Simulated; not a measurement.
## 3-layer 1T-IrS2 (AA) in a perpendicular field

Wanted: the out-of-plane response of the 3-layer 1T-IrS2 (AA). A positive field points along +c.

Program: an electronic-structure code. Level of theory: plane-wave DFT, PBEsol-D3(BJ), built-in PAW. Results are calculated unless marked as measured.

Most raw output is cut from this account.

### Step 1. Starting point

The cell holds 9 atoms: 6 S and 3 Ir. Its edges and angles: a = 3.352 Å, b = 3.352 Å, c = 58.783 Å, α = 90.0°, β = 90.0°, γ = 120.0°. Regions: layer 1: 1T-IrS2, 3 atoms (2 S and 1 Ir); layer 2: 1T-IrS2, 3 atoms (2 S and 1 Ir); layer 3: 1T-IrS2, 3 atoms (2 S and 1 Ir). Vacuum lies along c.

### Step 2. Relaxation

The starting cell is a guess, so the in-plane lattice and the atoms are relaxed first, with the slab cut off from its images along the normal.

The input, input.yaml:

```yaml
crystal:
  lattice:
    - [3.351707, 0.0, 0.0]
    - [-1.6758535, 2.902663408, 0.0]
    - [0.0, 0.0, 58.7832657102]
  atoms:
    - { symbol: S, position: [0.6666666667, 0.3333333333, 0.3819114118] }
    - { symbol: Ir, position: [0.0, 0.0, 0.4042626304], spin: 1.0 }
    - { symbol: S, position: [0.3333333333, 0.6666666667, 0.4266138489] }
    - { symbol: S, position: [0.6666666667, 0.3333333333, 0.4776487815] }
    - { symbol: Ir, position: [0.0, 0.0, 0.5], spin: 1.0 }
    - { symbol: S, position: [0.3333333333, 0.6666666667, 0.5223512185] }
    - { symbol: S, position: [0.6666666667, 0.3333333333, 0.5733861511] }
    - { symbol: Ir, position: [0.0, 0.0, 0.5957373696], spin: 1.0 }
    - { symbol: S, position: [0.3333333333, 0.6666666667, 0.6180885882] }
  periodic: [true, true, false]
magnetization:
  spin_polarized: true
kpoints:
  mp_grid: { grid: [12, 12, 1] }
hamiltonian:
  xc: pbesol
  dispersion: d3bj
scf:
  occupations: { method: fermi_dirac, width: 0.05 }
  convergence: { dr2_threshold: 1.0e-09 }
relax:
  f_tol: 0.004
  max_steps: 90
  cell: {}
output:
  write_potential: true
  write_density: true
  volumetric_format: npy
```

Started as:

```
> dft run input.yaml --threads 4 --pin off --max-ram 12288MiB --backend cpu --events-out ev --progress --plain --runs-dir out
```

It took 4.2 min on 4 threads of Arm Neoverse V1, shared host; peak memory 1.8 GiB.

Relaxation path:

```
step  energy less that of the first step (eV)  largest force component (eV/Å)  volume (Å³)
   1                                   0.0000                          0.2623       571.90
   2                                  -0.3478                          0.2553       603.59
   3                                  -0.5252                          0.1851       609.22
   4                                  -0.7102                          0.1686       608.63
   5                                  -0.8778                          0.1817       607.59
   6                                  -0.9952                          0.1762       608.27
   7                                  -1.0356                          0.0388       613.37
   8                                  -1.0361                          0.0300       614.85
   9                                  -1.0363                          0.0007       614.28
 10*                                  -1.0382                          0.0010       614.28
```

Relaxation steps marked * repeat the geometry before them on a plane-wave basis chosen anew for their cell, so energy and pressure can jump there.

The run keeps the 12 symmetry operations that it works with, so distortions that break them were not tested.

```
cell as run  before  after  change
      a (Å)   3.352  3.474  +3.6 %
      b (Å)   3.352  3.474  +3.6 %
```

The atoms that moved most (Å, along periodic axes as changes of fractional coordinates times the final cell, across vacuum about the mean position):

```
atom     dx     dy      dz  length
  S9  0.000  0.000  -1.158   1.158
  S1  0.000  0.000   1.158   1.158
 Ir2  0.000  0.000   1.039   1.039
 Ir8  0.000  0.000  -1.039   1.039
  S7  0.000  0.000  -0.966   0.966
  S3  0.000  0.000   0.966   0.966
  S4  0.000  0.000   0.103   0.103
  S6  0.000  0.000  -0.103   0.103
```

The relaxed structure:

```cif
data_structure
_symmetry_space_group_name_H-M 'P 1'
_symmetry_Int_Tables_number 1
_cell_length_a 3.4737
_cell_length_b 3.4737
_cell_length_c 58.7833
_cell_angle_alpha 90.000
_cell_angle_beta 90.000
_cell_angle_gamma 120.000
_cell_volume 614.28
loop_
_atom_site_label
_atom_site_type_symbol
_atom_site_fract_x
_atom_site_fract_y
_atom_site_fract_z
_atom_site_occupancy
S1 S 0.66667 0.33333 0.40160 1
Ir2 Ir 0.00000 0.00000 0.42194 1
S3 S 0.33333 0.66667 0.44304 1
S4 S 0.66667 0.33333 0.47940 1
Ir5 Ir 0.00000 0.00000 0.50000 1
S6 S 0.33333 0.66667 0.52060 1
S7 S 0.66667 0.33333 0.55696 1
Ir8 Ir 0.00000 0.00000 0.57806 1
S9 S 0.33333 0.66667 0.59840 1
```

This step gave:

```yaml
energy_at_zero_smearing: -40712.2527 eV
```

The lattice constant a goes from 3.352 to 3.474 Å.

### Step 3. Atoms held, field 0, start network

A sawtooth potential applies the field, turning back in the middle of the vacuum. With the dipole correction the typed value is the field outside the slab. The induced dipole is small, so the SCF threshold is tight.

The cell differs from the one that the last finished run ended in (c 58.783 → 29.568 Å).

The input, input.yaml:

```yaml
crystal:
  lattice:
    - [3.4736942826, 0.0, 0.0]
    - [-1.7368471413, 3.0083074937, 0.0]
    - [0.0, 0.0, 29.5681520695]
  atoms:
    - { symbol: S, position: [0.6666666667, 0.3333333333, 0.3043815514] }
    - { symbol: Ir, position: [0.0, 0.0, 0.3448055951] }
    - { symbol: S, position: [0.3333333333, 0.6666666667, 0.386760592] }
    - { symbol: S, position: [0.6666666667, 0.3333333333, 0.4590448288] }
    - { symbol: Ir, position: [0.0, 0.0, 0.5] }
    - { symbol: S, position: [0.3333333333, 0.6666666667, 0.5409551712] }
    - { symbol: S, position: [0.6666666667, 0.3333333333, 0.613239408] }
    - { symbol: Ir, position: [0.0, 0.0, 0.6551944049] }
    - { symbol: S, position: [0.3333333333, 0.6666666667, 0.6956184486] }
kpoints:
  mp_grid: { grid: [18, 18, 1] }
  band_path:
    path: [[0, 0, 0], [0.5, 0, 0], [0.33333333, 0.33333333, 0], [0, 0, 0]]
    npoints: 16
hamiltonian:
  xc: pbesol
  dispersion: d3bj
scf:
  occupations: { method: fermi_dirac, width: 0.02585 }
  convergence: { dr2_threshold: 1.0e-10 }
efield:
  axis: 3
  dipole_correction: true
  ramp_position: 0.97
  ramp_width: 0.06
  amplitude: 0
output:
  dos: { projected: true, e_range: [-6, 5] }
  bader: true
  write_potential: true
  write_density: true
  volumetric_format: npy
  elf: true
```

Wall time 55 s (4 threads); peak memory 1.1 GiB.

This step gave:

```yaml
energy_at_zero_smearing: -40712.2545 eV
work_function_upper_face: 5.714 eV
dipole_along_the_normal: 7.52e-10 e·Å
```

Running mean over a fixed 2.5 Å (it still follows the layers) of the planar mean; the ramp of the sawtooth is left out. Table of electron's electrostatic potential energy less the Fermi level by z:

z (Å), electron's electrostatic potential energy less the Fermi level (eV) and a bar from the least value:
```
        4        5.7 ##############################
        5        5.7 ##############################
        6        5.7 ##############################
        7        5.2 #############################
        8        1.1 #####################
        9       -5.8 #########
       10      -10.3 
       11       -8.5 ####
       12       -3.3 #############
       13       -3.4 #############
       14       -8.7 ###
       15      -10.4 
       16       -6.1 ########
       17       -2.8 ##############
       18       -5.0 ##########
       19      -10.1 #
       20       -9.3 ##
       21       -2.5 ###############
       22        3.3 #########################
       23        5.6 ##############################
       24        5.7 ##############################
       25        5.7 ##############################
       26        5.7 ##############################
```

The density of states has structure finer than the step of the table below, so its rows give means over 0.25 eV, whole bins alone (the curve runs from -6 to 1.99 eV). Peaks (eV: height): -5.560: 16.0, -5.500: 13.9, -5.370: 15.2, -1.670: 17.2, -1.620: 16.5, -1.420: 14.1, -1.340: 15.0.

The density of states by energy, zero at the Fermi level; means over each step:

```
energy (eV)  density of states (states/eV a cell)
      -5.75                                  10.9
      -5.50                                  11.5
      -5.25                                  8.69
      -5.00                                  6.93
      -4.75                                  6.22
      -4.50                                  4.52
      -4.25                                  5.57
      -4.00                                  5.81
      -3.75                                  10.4
      -3.50                                  8.09
      -3.25                                  6.05
      -3.00                                  4.73
      -2.75                                  4.91
      -2.50                                  3.67
      -2.25                                  4.97
      -2.00                                  3.31
      -1.75                                  10.3
      -1.50                                  11.8
      -1.25                                  9.09
      -1.00                                  9.87
      -0.75                                  7.84
      -0.50                                  7.99
      -0.25                                  9.06
       0.00                                  7.37
       0.25                                  2.75
       0.50                                  2.63
       0.75                                  1.65
       1.00                                 0.863
       1.25                                     0
```

Projected DOS per atom over height of the atomic layer and energy from the Fermi level. Layers: S Ir S S Ir S S Ir S from below.

Values in states/eV, 22 rows by 9 columns, each cell a mean:
```
0.00 0.00 0.00 0.00 0.00 0.00 0.00 0.00 0.00
0.00 0.00 0.00 0.00 0.00 0.00 0.00 0.00 0.00
0.03 0.03 0.04 0.08 0.08 0.08 0.04 0.03 0.03
0.15 0.17 0.17 0.25 0.21 0.25 0.17 0.17 0.15
0.29 0.39 0.22 0.32 0.41 0.32 0.22 0.39 0.29
0.74 1.21 0.56 0.39 0.67 0.39 0.56 1.21 0.74
0.79 1.44 0.77 0.66 1.41 0.66 0.77 1.44 0.79
0.58 1.34 0.59 0.62 1.55 0.62 0.59 1.34 0.58
0.76 1.55 0.63 0.47 1.77 0.47 0.63 1.55 0.76
0.67 2.76 0.52 0.63 2.64 0.63 0.52 2.76 0.67
0.41 1.67 0.45 0.42 1.80 0.42 0.45 1.67 0.41
0.46 0.32 0.52 0.38 0.63 0.38 0.52 0.32 0.46
0.39 0.51 0.42 0.43 0.59 0.43 0.42 0.51 0.39
0.40 0.77 0.42 0.43 0.67 0.43 0.42 0.77 0.40
0.47 0.97 0.62 0.62 0.91 0.62 0.62 0.97 0.47
0.81 1.34 1.03 1.02 1.52 1.02 1.03 1.34 0.81
0.71 0.88 0.59 0.54 0.73 0.54 0.59 0.88 0.71
0.82 0.73 0.28 0.44 0.57 0.44 0.28 0.73 0.82
0.81 0.74 0.46 0.48 0.64 0.48 0.46 0.74 0.81
0.70 1.14 0.73 0.75 1.04 0.75 0.73 1.14 0.70
1.08 1.69 0.74 0.74 1.35 0.74 0.74 1.69 1.08
0.96 1.51 0.95 0.73 1.15 0.73 0.95 1.51 0.96
```
Columns: height of the atomic layer (Å) from 9 to 20.6 (not evenly spaced); rows upwards: energy from the Fermi level (eV) from -5.96 to 1.96.

The electronic bands at the labelled points (eV, zero at the Fermi level):

```
  point  band 41  band 42  band 43  band 44  band 45  band 46  band 47  band 48
      Γ    -0.61    -0.54    -0.50     0.23     0.69     2.99     2.99     3.59
halfway    -0.35    -0.14    -0.09     0.29     0.74     2.18     2.42     2.56
      M    -1.37    -1.16    -1.16    -1.12    -0.89     2.68     3.05     3.39
halfway    -0.95    -0.75    -0.50    -0.27    -0.14     2.54     2.74     2.88
      K    -0.56    -0.35    -0.35    -0.05    -0.05     2.30     2.30     2.86
halfway    -0.30    -0.01     0.00     0.22     0.49     2.20     2.34     2.63
      Γ    -0.61    -0.54    -0.50     0.23     0.69     2.99     2.99     3.59
```

Valence density in the ca plane at fractional y = 0.000, with atoms of Ir within 0.2 Å of it. It is the smooth field of the valence electrons, not physical close to the nuclei.

Ten steps, logarithmic in the rise over the least value, from '0' (0.0 e/Å³) to '9' (9.0 e/Å³), each cell a mean:
```
00000000000000000001258998631101236999742100
00000000000000000001235786432111234687532111
00000000000000000012334444332212233444333211
00000000000000000012333333333222333333333222
00000000000000000012333223333222333322333322
00000000000000000012333333333222333333333222
00000000000000000011234665432111234565432111
00000000000000000001247897531101235898642101
00000000000000000001258999631101237999842100
```
Columns run along c (16.0 Å, from fractional 0.05 to 0.60 of the cell), rows up along a (3.5 Å). Atoms in or near the plane, at fractional coordinates: Ir at (0.34, 0.00), Ir at (0.50, 0.00).

Electrostatic potential energy in the ca plane at fractional y = 0.000, with atoms of Ir within 0.2 Å of it. With pseudopotentials it is smooth inside the atoms' cores, unlike the true potential.

Ten even steps from '0' (-56 eV) to '9' (9 eV), each cell a mean:
```
99999999999999999999972000589999984000379999
99999999999999999999985224799999997423689999
99999999999999999999988778899999998877899999
99999999999999999999889999888999888999888999
99999999999999999999889999888999888999888999
99999999999999999999988888889999988888889999
99999999999999999999987556899999998655789999
99999999999999999999973002699999986100489999
99999999999999999999961000589999984000279999
```
Columns run along c (16.0 Å, from fractional 0.05 to 0.60 of the cell; values clipped at the 3rd and 97th percentile), rows up along a (3.5 Å). Atoms in or near the plane, at fractional coordinates: Ir at (0.34, 0.00), Ir at (0.50, 0.00).

ELF in the ca plane at fractional y = 0.000, with atoms of Ir within 0.2 Å of it. It is the smooth field of the valence electrons, not physical close to the nuclei.

Values, 5 rows by 16 columns, each cell a mean:
```
0.00 0.00 0.00 0.00 0.00 0.00 0.05 0.27 0.56 0.45 0.15 0.11 0.41 0.58 0.30 0.06
0.00 0.00 0.00 0.00 0.00 0.04 0.31 0.53 0.33 0.40 0.38 0.30 0.44 0.31 0.49 0.20
0.00 0.00 0.00 0.00 0.00 0.09 0.51 0.66 0.31 0.47 0.51 0.42 0.53 0.26 0.62 0.31
0.00 0.00 0.00 0.00 0.00 0.02 0.21 0.43 0.37 0.37 0.29 0.23 0.39 0.37 0.41 0.15
0.00 0.00 0.00 0.00 0.00 0.00 0.04 0.27 0.57 0.50 0.14 0.10 0.46 0.58 0.32 0.04
```
Columns run along c (16.0 Å, from fractional 0.05 to 0.60 of the cell), rows up along a (3.5 Å). Atoms in or near the plane, at fractional coordinates: Ir at (0.34, 0.00), Ir at (0.50, 0.00).

The work function of the upper face is 5.71 eV.

### Step 4. Atoms held, field 0.05 V/Å

input.yaml: that of step 3 with these lines changed.

```diff
@@ -31,6 +31,4 @@
   ramp_width: 0.06
-  amplitude: 0
+  amplitude: 0.05
 output:
-  dos: { projected: true, e_range: [-6, 5] }
-  bader: true
   write_potential: true
@@ -38,2 +36 @@
   volumetric_format: npy
-  elf: true
```

Wall time 37 s (4 threads); peak memory 1 GiB.

The dipole is 0.0395 e·Å.

### Step 5. Atoms held, field -0.05 V/Å

input.yaml: that of step 4 with these lines changed.

```diff
@@ -31,3 +31,3 @@
   ramp_width: 0.06
-  amplitude: 0.05
+  amplitude: -0.05
 output:
```

Run time: 37 s. Hardware: 4 threads; peak memory 1 GiB.

The dipole is -0.0395 e·Å.

### Step 6. Single point, field 0.1 V/Å

input.yaml: that of step 5 with these lines changed.

```diff
@@ -29,5 +29,5 @@
   dipole_correction: true
-  ramp_position: 0.97
-  ramp_width: 0.06
-  amplitude: -0.05
+  ramp_position: 0.9577
+  ramp_width: 0.0846
+  amplitude: 0.1
 output:
```

Run time: 36 s. Hardware: 4 threads; peak memory 1 GiB.

The dipole is 0.0790 e·Å.

### Step 7. Single point, field 0.2 V/Å

input.yaml: that of step 6 with these lines changed.

```diff
@@ -31,3 +31,3 @@
   ramp_width: 0.0846
-  amplitude: 0.1
+  amplitude: 0.2
 output:
```

It took 36 s on 4 threads; peak memory 1 GiB.

The dipole is 0.158 e·Å.

### Step 8. Single point, field 0.3 V/Å

input.yaml: that of step 7 with these lines changed.

```diff
@@ -29,6 +29,8 @@
   dipole_correction: true
-  ramp_position: 0.9577
-  ramp_width: 0.0846
-  amplitude: 0.2
+  ramp_position: 0.9553
+  ramp_width: 0.0894
+  amplitude: 0.3
 output:
+  dos: { projected: true, e_range: [-6, 5] }
+  bader: true
   write_potential: true
@@ -36 +38,2 @@
   volumetric_format: npy
+  elf: true
```

Run time: 57 s. Hardware: 4 threads; peak memory 1 GiB; 3.8 min of CPU time.

The dipole is 0.237 e·Å.

(Part 1 of 2 ends here.)

[Logs are printed without paths, hosts, clocks, repeated set-up lines and the standing remarks that a program may print on its own settings, such as how far it seeks lower states.]

[Hosts, paths, dates, database ids (printed as entryN), source tags and the programs' standing remarks are cut or masked in the printed files.]

[Maps of the electrostatic potential energy from the program leave out the sawtooth potential of an applied field or a dipole correction, so their vacuum need not be flat; planar profiles and work functions include it.]

[The density of states shown here was stored with 400 of the rows of the run's finer table, so its peaks can read low, often by over a quarter, or be missed, and its means over a window can be off by a tenth or more.]
